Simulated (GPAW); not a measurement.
# Settings that the conductance of CO in line between two Cr chains needs, part 2 of 4

Wanted: a convergence study of zero-bias transport through CO in line between two Cr chains, with run times.

GPAW 26.7.0; GPAW LCAO, PAW setups; Landauer transmission from Green's functions with principal layers (ASE), zero bias.

So far, conductance (G₀): step 2 (the reference run) 0.993; step 3 (8 atoms, SCF mesh 1×1×5) 1.02; step 4 (10 atoms, SCF mesh 1×1×4) 1.00.

## Step 5: Varying the lead periods between scatterer and principal layer, 16 atoms: buffer = 4

System of this step: CO in line between two Cr chains. The cell holds 16 atoms: 14 Cr, 1 C and 1 O. Its edges and angles: a = 9.000 Å, b = 9.000 Å, c = 35.770 Å, α = 90.0°, β = 90.0°, γ = 90.0°. Regions: left lead, 7 atoms (7 Cr); channel, 2 atoms (1 C and 1 O); right lead, 7 atoms (7 Cr). Vacuum lies along a and b. The structure is stacked along c, and the current runs across the ab planes.

File run.py:

```python
import json
import numpy as np
from ase import Atoms
from ase.transport.calculators import TransportCalculator
from gpaw import GPAW, FermiDirac
from gpaw.lcao.tools import get_lcao_hamiltonian
from scipy.linalg import eigh

# The junction with lead layers at both ends, along the third cell vector
device = Atoms(
    ['Cr', 'Cr', 'Cr', 'Cr', 'Cr', 'Cr', 'Cr', 'C', 'O', 'Cr', 'Cr', 'Cr', 'Cr', 'Cr', 'Cr', 'Cr'],
    positions=[
        [4.50000, 4.50000, 1.20000],
        [4.50000, 4.50000, 3.60000],
        [4.50000, 4.50000, 6.00000],
        [4.50000, 4.50000, 8.40000],
        [4.50000, 4.50000, 10.80000],
        [4.50000, 4.50000, 13.20000],
        [4.50000, 4.50000, 15.60000],
        [4.50000, 4.50000, 17.35990],
        [4.50000, 4.50000, 18.51990],
        [4.50000, 4.50000, 20.16970],
        [4.50000, 4.50000, 22.56970],
        [4.50000, 4.50000, 24.96970],
        [4.50000, 4.50000, 27.36970],
        [4.50000, 4.50000, 29.76970],
        [4.50000, 4.50000, 32.16970],
        [4.50000, 4.50000, 34.56970]],
    cell=[[9.0, 0.0, 0.0], [0.0, 9.0, 0.0], [0.0, 0.0, 35.7697]],
    pbc=True,
    magmoms=[4.0, 4.0, 4.0, 4.0, 4.0, 4.0, 4.0, 0.0, 0.0, 4.0, 4.0, 4.0, 4.0, 4.0, 4.0, 4.0])

# One principal layer of the lead: the first 3 atoms of the device
lead = Atoms(
    ['Cr', 'Cr', 'Cr'],
    positions=[
        [4.50000, 4.50000, 1.20000],
        [4.50000, 4.50000, 3.60000],
        [4.50000, 4.50000, 6.00000]],
    cell=[[9.0, 0.0, 0.0], [0.0, 9.0, 0.0], [0.0, 0.0, 7.2]],
    pbc=True,
    magmoms=[4.0, 4.0, 4.0])

settings = dict(mode='lcao', basis='szp(dzp)', xc='LDA', h=0.18,
                occupations=FermiDirac(0.1), maxiter=250,
                mixer=dict(beta=0.05, nmaxold=8, weight=100.0),
                convergence=dict(density=0.0001))
energies = np.arange(-2, 2 + 1e-9, 0.05)
eta = 0.0001
n1, n2 = 1, 1
# k and -k transmit alike, so half of the mesh across the current serves
mesh = [(i, j) for i in range(n1) for j in range(n2) if (i, j) <= (-i % n1, -j % n2)]
weights = np.array([1 if (i, j) == (-i % n1, -j % n2) else 2 for i, j in mesh]) / (n1 * n2)

# [... helper functions left out ...]
fermi_lead = ground_state(lead, (1, 1, 16), 'lead.txt')
fermi_device = ground_state(device, (1, 1, 2), 'device.txt')
# [... loop over the mesh left out, but for ...]
        # Shift the lead onto the potential of the device's first layer
        shift = ((H[:, 0, 0] - H0[:, 0, 0]) / S0[0, 0]).real.mean()
# [...]
kT = 8.617333e-5 * 300
bias = [0.1, 0.2, 0.5, 1.0, 1.5, 2.0]
# [... integrals and printing left out ...]
```

Launch:

```sh
> OMP_NUM_THREADS=1 OPENBLAS_NUM_THREADS=2 python run.py
```

Output:

```text
basis functions: device 144, principal layer 27
Fermi level: lead -2.3188 eV, device -2.5051 eV; lead shifted by 0.0404 eV
largest coupling past the next layer 1.76e-05 eV, largest misfit of the first layer 0.044 eV
  E-E_F (eV)   T up        T down      [channel counts left out]
    -2.000    1.2804e+00  4.0475e-03
    -1.950    1.4183e+00  4.8223e-03
    -1.900    1.5539e+00  5.5029e-03
[...]
1.950    8.4120e-02  1.8685e+00
     2.000    8.4137e-02  1.8669e+00
conductance at 300 K: 0.98694 G0 a cell; thermopower 6.615 uV/K
current from the zero-bias T(E) at 0.1 V: 7.6368 uA
current from the zero-bias T(E) at 0.2 V: 15.233 uA
current from the zero-bias T(E) at 0.5 V: 35.337 uA
current from the zero-bias T(E) at 1.0 V: 60.624 uA
current from the zero-bias T(E) at 1.5 V: 92.533 uA
current from the zero-bias T(E) at 2.0 V: 126.52 uA
```

The job ended after 4.8 min (2 threads of Intel Xeon Platinum 8559C (Emerald Rapids), shared host; peak memory 2.1 GiB).

Each spin. Table of transmission, zone mean by energy, zero at the Fermi level:

```tsv
energy (eV)	T, spin up	T, spin down
-2.00	1.28	0.00405
-1.90	1.55	0.00550
-1.80	1.77	0.00642
-1.70	1.87	0.00678
-1.55	1.91	0.00686
-1.45	1.92	0.00693
-1.35	1.94	0.00714
-1.25	1.99	0.00752
-1.15	2.02	0.00806
-1.05	2.04	0.00872
-0.90	2.05	0.00980
-0.80	2.05	0.0104
-0.70	2.05	0.0109
-0.60	2.05	0.0112
-0.50	2.05	0.0111
-0.40	2.04	0.0109
-0.25	2.02	0.0101
-0.15	2.25	0.00927
-0.05	2.05	0.00829
0.00	1.98	0.00771
0.05	1.87	0.00707
0.15	1.74	0.00553
0.20	2.05	0.00461
0.25	0.0938	0.00358
0.40	0.0905	0.487
0.50	0.0893	1.02
0.60	0.0886	1.17
0.70	0.0879	1.18
0.80	0.0874	1.27
0.90	0.0869	1.40
1.05	0.0862	1.56
1.15	0.0857	1.63
1.25	0.0853	1.69
1.35	0.0849	1.75
1.45	0.0846	1.81
1.55	0.0843	1.85
1.70	0.0841	1.87
1.80	0.0841	1.87
1.90	0.0841	1.87
2.00	0.0841	1.87
```

The conductance, 0.987 G₀, lies 0.6 % below that of the base run. Couplings past the next layer reach 1.8e-5 eV, small enough to drop; the matrix elements of the cell's first layer differ from the bulk lead's by up to 0.044 eV. That layer keeps its own values in the calculation, and only beyond it is the lead taken as perfect.

## Step 6: Lead periods between scatterer and principal layer, 20 atoms: buffer = 6

System of this step: CO in line between two Cr chains. The cell holds 20 atoms: 18 Cr, 1 C and 1 O. Its edges and angles: a = 9.000 Å, b = 9.000 Å, c = 45.370 Å, α = 90.0°, β = 90.0°, γ = 90.0°. Regions: left lead, 9 atoms (9 Cr); channel, 2 atoms (1 C and 1 O); right lead, 9 atoms (9 Cr). Vacuum lies along a and b. The structure is stacked along c, and the current runs across the ab planes.

run.py: that of step 5 with these lines changed.

```diff
@@ -10,3 +10,3 @@
 device = Atoms(
-    ['Cr', 'Cr', 'Cr', 'Cr', 'Cr', 'Cr', 'Cr', 'C', 'O', 'Cr', 'Cr', 'Cr', 'Cr', 'Cr', 'Cr', 'Cr'],
+    ['Cr', 'Cr', 'Cr', 'Cr', 'Cr', 'Cr', 'Cr', 'Cr', 'Cr', 'C', 'O', 'Cr', 'Cr', 'Cr', 'Cr', 'Cr', 'Cr', 'Cr', 'Cr', 'Cr'],
     positions=[
@@ -19,6 +19,6 @@
         [4.50000, 4.50000, 15.60000],
-        [4.50000, 4.50000, 17.35990],
-        [4.50000, 4.50000, 18.51990],
-        [4.50000, 4.50000, 20.16970],
-        [4.50000, 4.50000, 22.56970],
+        [4.50000, 4.50000, 18.00000],
+        [4.50000, 4.50000, 20.40000],
+        [4.50000, 4.50000, 22.15990],
+        [4.50000, 4.50000, 23.31990],
         [4.50000, 4.50000, 24.96970],
@@ -27,6 +27,10 @@
         [4.50000, 4.50000, 32.16970],
-        [4.50000, 4.50000, 34.56970]],
-    cell=[[9.0, 0.0, 0.0], [0.0, 9.0, 0.0], [0.0, 0.0, 35.7697]],
+        [4.50000, 4.50000, 34.56970],
+        [4.50000, 4.50000, 36.96970],
+        [4.50000, 4.50000, 39.36970],
+        [4.50000, 4.50000, 41.76970],
+        [4.50000, 4.50000, 44.16970]],
+    cell=[[9.0, 0.0, 0.0], [0.0, 9.0, 0.0], [0.0, 0.0, 45.3697]],
     pbc=True,
-    magmoms=[4.0, 4.0, 4.0, 4.0, 4.0, 4.0, 4.0, 0.0, 0.0, 4.0, 4.0, 4.0, 4.0, 4.0, 4.0, 4.0])
+    magmoms=[4.0, 4.0, 4.0, 4.0, 4.0, 4.0, 4.0, 4.0, 4.0, 0.0, 0.0, 4.0, 4.0, 4.0, 4.0, 4.0, 4.0, 4.0, 4.0, 4.0])
```

Output:

```text
basis functions: device 180, principal layer 27
Fermi level: lead -2.3188 eV, device -2.4577 eV; lead shifted by 0.0124 eV
largest coupling past the next layer 1.76e-05 eV, largest misfit of the first layer 0.024 eV
  E-E_F (eV)   T up        T down      [channel counts left out]
    -2.000    1.3190e+00  3.9536e-03
    -1.950    1.4428e+00  4.6712e-03
    -1.900    1.5668e+00  5.3632e-03
[...]
1.950    8.6811e-02  1.8702e+00
     2.000    8.6570e-02  1.8685e+00
conductance at 300 K: 1.0132 G0 a cell; thermopower 5.018 uV/K
current from the zero-bias T(E) at 0.1 V: 7.8265 uA
current from the zero-bias T(E) at 0.2 V: 15.485 uA
current from the zero-bias T(E) at 0.5 V: 33.355 uA
current from the zero-bias T(E) at 1.0 V: 58.98 uA
current from the zero-bias T(E) at 1.5 V: 90.766 uA
current from the zero-bias T(E) at 2.0 V: 124.74 uA
```

It took 6.9 min on 2 threads; peak memory 2.5 GiB.

The conductance, 1.01 G₀, lies 2.1 % above that of the base run. Couplings past the next layer reach 1.8e-5 eV, small enough to drop; the matrix elements of the cell's first layer differ from the bulk lead's by up to 0.024 eV. That layer keeps its own values in the calculation, and only beyond it is the lead taken as perfect.

## Step 7: Convergence in the lead periods between scatterer and principal layer

The runs and the base run on one axis.

This step: convergence of the conductance (GPAW 26.7.0).

The conductance by lead periods between scatterer and principal layer:

```tsv
lead periods between scatterer and principal layer	conductance (G₀)
0.00	1.02
1.00	1.00
2.00	0.993
4.00	0.987
6.00	1.01
```

## Step 8: Width of the vacuum box

The images of the wire across the vacuum must not overlap or polarise each other.

This step: GPAW LCAO, PAW setups; Landauer transmission from Green's functions with principal layers (ASE), zero bias (GPAW 26.7.0).

System of this step: CO in line between two Cr chains. The cell holds 12 atoms: 10 Cr, 1 C and 1 O. Its edges and angles: a = 5.000 Å, b = 5.000 Å, c = 26.170 Å, α = 90.0°, β = 90.0°, γ = 90.0°. Regions: left lead, 5 atoms (5 Cr); channel, 2 atoms (1 C and 1 O); right lead, 5 atoms (5 Cr). Vacuum lies along a and b. The structure is stacked along c, and the current runs across the ab planes.

File run.py:

```python
import json
import numpy as np
from ase import Atoms
from ase.transport.calculators import TransportCalculator
from gpaw import GPAW, FermiDirac
from gpaw.lcao.tools import get_lcao_hamiltonian
from scipy.linalg import eigh

# The junction with lead layers at both ends, along the third cell vector
device = Atoms(
    ['Cr', 'Cr', 'Cr', 'Cr', 'Cr', 'C', 'O', 'Cr', 'Cr', 'Cr', 'Cr', 'Cr'],
    positions=[
        [2.50000, 2.50000, 1.20000],
        [2.50000, 2.50000, 3.60000],
        [2.50000, 2.50000, 6.00000],
        [2.50000, 2.50000, 8.40000],
        [2.50000, 2.50000, 10.80000],
        [2.50000, 2.50000, 12.55990],
        [2.50000, 2.50000, 13.71990],
        [2.50000, 2.50000, 15.36970],
        [2.50000, 2.50000, 17.76970],
        [2.50000, 2.50000, 20.16970],
        [2.50000, 2.50000, 22.56970],
        [2.50000, 2.50000, 24.96970]],
    cell=[[5.0, 0.0, 0.0], [0.0, 5.0, 0.0], [0.0, 0.0, 26.1697]],
    pbc=True,
    magmoms=[4.0, 4.0, 4.0, 4.0, 4.0, 0.0, 0.0, 4.0, 4.0, 4.0, 4.0, 4.0])

# One principal layer of the lead: the first 3 atoms of the device
lead = Atoms(
    ['Cr', 'Cr', 'Cr'],
    positions=[
        [2.50000, 2.50000, 1.20000],
        [2.50000, 2.50000, 3.60000],
        [2.50000, 2.50000, 6.00000]],
    cell=[[5.0, 0.0, 0.0], [0.0, 5.0, 0.0], [0.0, 0.0, 7.2]],
    pbc=True,
    magmoms=[4.0, 4.0, 4.0])

settings = dict(mode='lcao', basis='szp(dzp)', xc='LDA', h=0.18,
                occupations=FermiDirac(0.1), maxiter=250,
                mixer=dict(beta=0.05, nmaxold=8, weight=100.0),
                convergence=dict(density=0.0001))
energies = np.arange(-2, 2 + 1e-9, 0.05)
eta = 0.0001
n1, n2 = 1, 1
# k and -k transmit alike, so half of the mesh across the current serves
mesh = [(i, j) for i in range(n1) for j in range(n2) if (i, j) <= (-i % n1, -j % n2)]
weights = np.array([1 if (i, j) == (-i % n1, -j % n2) else 2 for i, j in mesh]) / (n1 * n2)

# [... helper functions left out ...]
fermi_lead = ground_state(lead, (1, 1, 16), 'lead.txt')
fermi_device = ground_state(device, (1, 1, 3), 'device.txt')
# [... loop over the mesh left out, but for ...]
        # Shift the lead onto the potential of the device's first layer
        shift = ((H[:, 0, 0] - H0[:, 0, 0]) / S0[0, 0]).real.mean()
# [...]
kT = 8.617333e-5 * 300
bias = [0.1, 0.2, 0.5, 1.0, 1.5, 2.0]
# [... integrals and printing left out ...]
```

Output:

```text
basis functions: device 108, principal layer 27
Fermi level: lead -0.9709 eV, device -1.1960 eV; lead shifted by 0.0100 eV
largest coupling past the next layer 1.78e-05 eV, largest misfit of the first layer 0.052 eV
  E-E_F (eV)   T up        T down      [channel counts left out]
    -2.000    9.1336e-01  4.0780e-03
    -1.950    1.0456e+00  4.5744e-03
    -1.900    1.1806e+00  5.0183e-03
    -1.850    1.3136e+00  5.4063e-03
    -1.800    1.4400e+00  5.7391e-03
    -1.750    1.5554e+00  6.0202e-03
    -1.700    1.6568e+00  6.2553e-03
    -1.650    1.7426e+00  6.4508e-03
    -1.600    1.8128e+00  6.6136e-03
    -1.550    1.8685e+00  6.7500e-03
    -1.500    1.9118e+00  6.8659e-03
    -1.450    1.9448e+00  6.9657e-03
    -1.400    1.9698e+00  7.0565e-03
    -1.350    1.9886e+00  7.1361e-03
    -1.300    2.0028e+00  7.2094e-03
    -1.250    2.0138e+00  7.2771e-03
[...]
1.650    8.9857e-02  1.8944e+00
     1.700    8.9724e-02  1.8988e+00
     1.750    8.9564e-02  1.9014e+00
     1.800    8.9372e-02  1.9024e+00
     1.850    8.9145e-02  1.9020e+00
     1.900    8.8879e-02  1.9003e+00
     1.950    8.8570e-02  1.8971e+00
     2.000    8.8217e-02  1.8925e+00
conductance at 300 K: 0.99908 G0 a cell; thermopower 5.112 uV/K
current from the zero-bias T(E) at 0.1 V: 7.7245 uA
current from the zero-bias T(E) at 0.2 V: 15.298 uA
current from the zero-bias T(E) at 0.5 V: 32.441 uA
current from the zero-bias T(E) at 1.0 V: 55.147 uA
current from the zero-bias T(E) at 1.5 V: 86.418 uA
current from the zero-bias T(E) at 2.0 V: 121.6 uA
```

Elapsed: 2.8 min, on 2 threads; peak memory 0.75 GiB.

This step gave:

```yaml
conductance: 0.9991 G₀
largest_coupling_past_the_next_principal_layer: 1.78e-5 eV
largest_misfit_of_the_first_principal_layer: 0.05157 eV
shift_that_aligns_the_lead: 0.01003 eV
basis_functions_of_the_junction: 108
transmission_at_the_fermi_level_spin_up: 2.006
transmission_at_the_fermi_level_spin_down: 3.73e-4
```

Each spin. The transmission, zone mean by energy, zero at the Fermi level:

```tsv
energy (eV)	T, spin up	T, spin down
-2.00	0.913	0.00408
-1.90	1.18	0.00502
-1.80	1.44	0.00574
-1.70	1.66	0.00626
-1.55	1.87	0.00675
-1.45	1.94	0.00697
-1.35	1.99	0.00714
-1.25	2.01	0.00728
-1.15	2.03	0.00740
-1.05	2.04	0.00748
-0.90	2.06	0.00751
-0.80	2.06	0.00741
-0.70	2.07	0.00717
-0.60	2.08	0.00675
-0.50	2.08	0.00613
-0.40	2.08	0.00527
-0.25	2.06	0.00355
-0.15	2.16	0.00221
-0.05	2.05	9.0e-4
0.00	2.01	3.7e-4
0.05	1.95	4.2e-5
0.15	1.68	9.0e-4
0.25	0.108	0.0299
0.40	0.101	0.0551
0.50	0.0975	0.622
0.60	0.0953	1.05
0.70	0.0937	1.28
0.80	0.0925	1.41
0.90	0.0917	1.51
1.05	0.0909	1.62
1.15	0.0906	1.69
1.25	0.0904	1.76
1.35	0.0903	1.81
1.45	0.0902	1.85
1.55	0.0901	1.88
1.70	0.0897	1.90
1.80	0.0894	1.90
1.90	0.0889	1.90
2.00	0.0882	1.89
```

Not self-consistent under bias; the bias window is split evenly. Table of current through one cell, from the zero-bias transmission by bias:

```tsv
bias (V)	current through one cell, from the zero-bias transmission (μA)
0.100	7.72
0.200	15.3
0.500	32.4
1.000	55.1
1.500	86.4
2.000	122
```

Site moment by atom:

```tsv
atom	site moment (μB)
Cr1	3.86
Cr2	3.85
Cr3	3.86
Cr4	3.75
Cr5	2.72
C6	-0.09
O7	-0.03
Cr8	3.18
Cr9	3.79
Cr10	3.86
Cr11	3.86
Cr12	3.86
```

The conductance, 0.999 G₀, lies 0.7 % above that of the base run.

## Step 9: Varying the width of the vacuum box, box 6 × 6 Å

The cell differs from the one that the last finished run ended in (a 5.000 → 6.000 Å, b 5.000 → 6.000 Å).

run.py: that of step 8 with these lines changed.

```diff
@@ -12,15 +12,15 @@
     positions=[
-        [2.50000, 2.50000, 1.20000],
-        [2.50000, 2.50000, 3.60000],
-        [2.50000, 2.50000, 6.00000],
-        [2.50000, 2.50000, 8.40000],
-        [2.50000, 2.50000, 10.80000],
-        [2.50000, 2.50000, 12.55990],
-        [2.50000, 2.50000, 13.71990],
-        [2.50000, 2.50000, 15.36970],
-        [2.50000, 2.50000, 17.76970],
-        [2.50000, 2.50000, 20.16970],
-        [2.50000, 2.50000, 22.56970],
-        [2.50000, 2.50000, 24.96970]],
-    cell=[[5.0, 0.0, 0.0], [0.0, 5.0, 0.0], [0.0, 0.0, 26.1697]],
+        [3.00000, 3.00000, 1.20000],
+        [3.00000, 3.00000, 3.60000],
+        [3.00000, 3.00000, 6.00000],
+        [3.00000, 3.00000, 8.40000],
+        [3.00000, 3.00000, 10.80000],
+        [3.00000, 3.00000, 12.55990],
+        [3.00000, 3.00000, 13.71990],
+        [3.00000, 3.00000, 15.36970],
+        [3.00000, 3.00000, 17.76970],
+        [3.00000, 3.00000, 20.16970],
+        [3.00000, 3.00000, 22.56970],
+        [3.00000, 3.00000, 24.96970]],
+    cell=[[6.0, 0.0, 0.0], [0.0, 6.0, 0.0], [0.0, 0.0, 26.1697]],
     pbc=True,
@@ -32,6 +32,6 @@
     positions=[
-        [2.50000, 2.50000, 1.20000],
-        [2.50000, 2.50000, 3.60000],
-        [2.50000, 2.50000, 6.00000]],
-    cell=[[5.0, 0.0, 0.0], [0.0, 5.0, 0.0], [0.0, 0.0, 7.2]],
+        [3.00000, 3.00000, 1.20000],
+        [3.00000, 3.00000, 3.60000],
+        [3.00000, 3.00000, 6.00000]],
+    cell=[[6.0, 0.0, 0.0], [0.0, 6.0, 0.0], [0.0, 0.0, 7.2]],
     pbc=True,
```

Output:

```text
basis functions: device 108, principal layer 27
Fermi level: lead -1.3902 eV, device -1.6395 eV; lead shifted by 0.0157 eV
largest coupling past the next layer 1.77e-05 eV, largest misfit of the first layer 0.052 eV
  E-E_F (eV)   T up        T down      [channel counts left out]
    -2.000    1.1660e+00  4.1989e-03
    -1.950    1.2971e+00  4.7199e-03
    -1.900    1.4202e+00  5.1968e-03
    -1.850    1.5314e+00  5.6242e-03
    -1.800    1.6284e+00  6.0005e-03
    -1.750    1.7105e+00  6.3267e-03
    -1.700    1.7780e+00  6.6066e-03
    -1.650    1.8325e+00  6.8454e-03
    -1.600    1.8757e+00  7.0492e-03
    -1.550    1.9097e+00  7.2243e-03
    -1.500    1.9363e+00  7.3770e-03
    -1.450    1.9572e+00  7.5121e-03
    -1.400    1.9737e+00  7.6739e-03
    -1.350    1.9870e+00  7.7610e-03
    -1.300    1.9978e+00  7.8745e-03
    -1.250    2.0068e+00  7.9878e-03
[...]
1.650    8.7664e-02  1.8732e+00
     1.700    8.7671e-02  1.8789e+00
     1.750    8.7658e-02  1.8831e+00
     1.800    8.7623e-02  1.8858e+00
     1.850    8.7562e-02  1.8873e+00
     1.900    8.7472e-02  1.8876e+00
     1.950    8.7351e-02  1.8867e+00
     2.000    8.7195e-02  1.8845e+00
conductance at 300 K: 0.99572 G0 a cell; thermopower 5.044 uV/K
current from the zero-bias T(E) at 0.1 V: 7.7069 uA
current from the zero-bias T(E) at 0.2 V: 15.312 uA
current from the zero-bias T(E) at 0.5 V: 32.596 uA
current from the zero-bias T(E) at 1.0 V: 57.705 uA
current from the zero-bias T(E) at 1.5 V: 89.724 uA
current from the zero-bias T(E) at 2.0 V: 124.42 uA
```

Wall time 2.1 min (2 threads); peak memory 0.83 GiB.

This step gave:

- conductance: 0.9957 G₀
- largest coupling past the next principal layer: 1.77e-5 eV
- largest misfit of the first principal layer: 0.05163 eV
- shift that aligns the lead: 0.01569 eV
- transmission at the Fermi level, spin up: 1.988
- transmission at the Fermi level, spin down: 0.005328

Each spin. Table of transmission, zone mean by energy, zero at the Fermi level:

```tsv
energy (eV)	T, spin up	T, spin down
-2.000	1.17	0.00420
-1.800	1.63	0.00600
-1.600	1.88	0.00705
-1.400	1.97	0.00767
-1.200	2.01	0.00810
-1.000	2.04	0.00858
-0.800	2.05	0.00903
-0.600	2.06	0.00926
-0.400	2.06	0.00895
-0.200	1.98	0.00773
-0.150	2.18	0.00725
0.000	1.99	0.00533
0.200	0.149	0.00177
0.400	0.0944	0.596
0.600	0.0901	1.13
0.800	0.0882	1.38
1.000	0.0874	1.54
1.200	0.0873	1.70
1.400	0.0875	1.81
1.600	0.0876	1.87
1.800	0.0876	1.89
2.000	0.0872	1.88
```

Not self-consistent under bias; the bias window is split evenly. Current through one cell, from the zero-bias transmission against bias:

```tsv
bias (V)	current through one cell, from the zero-bias transmission (μA)
0.100	7.71
0.200	15.3
0.500	32.6
1.000	57.7
1.500	89.7
2.000	124
```

Site moment by atom:

```tsv
atom	site moment (μB)
Cr1	3.87
Cr2	3.86
Cr3	3.87
Cr4	3.75
Cr5	2.76
C6	-0.09
O7	-0.03
Cr8	3.21
Cr9	3.79
Cr10	3.87
Cr11	3.86
Cr12	3.87
```

The conductance, 0.996 G₀, lies 0.3 % above that of the base run.

(Continued in part 3 of 4.)

[Logs are printed without paths, hosts, clocks, repeated set-up lines and the standing remarks that a program may print on its own settings, such as how far it seeks lower states.]

[Hosts, paths, dates, database ids (printed as entryN), source tags and the programs' standing remarks are cut or masked in the printed files.]
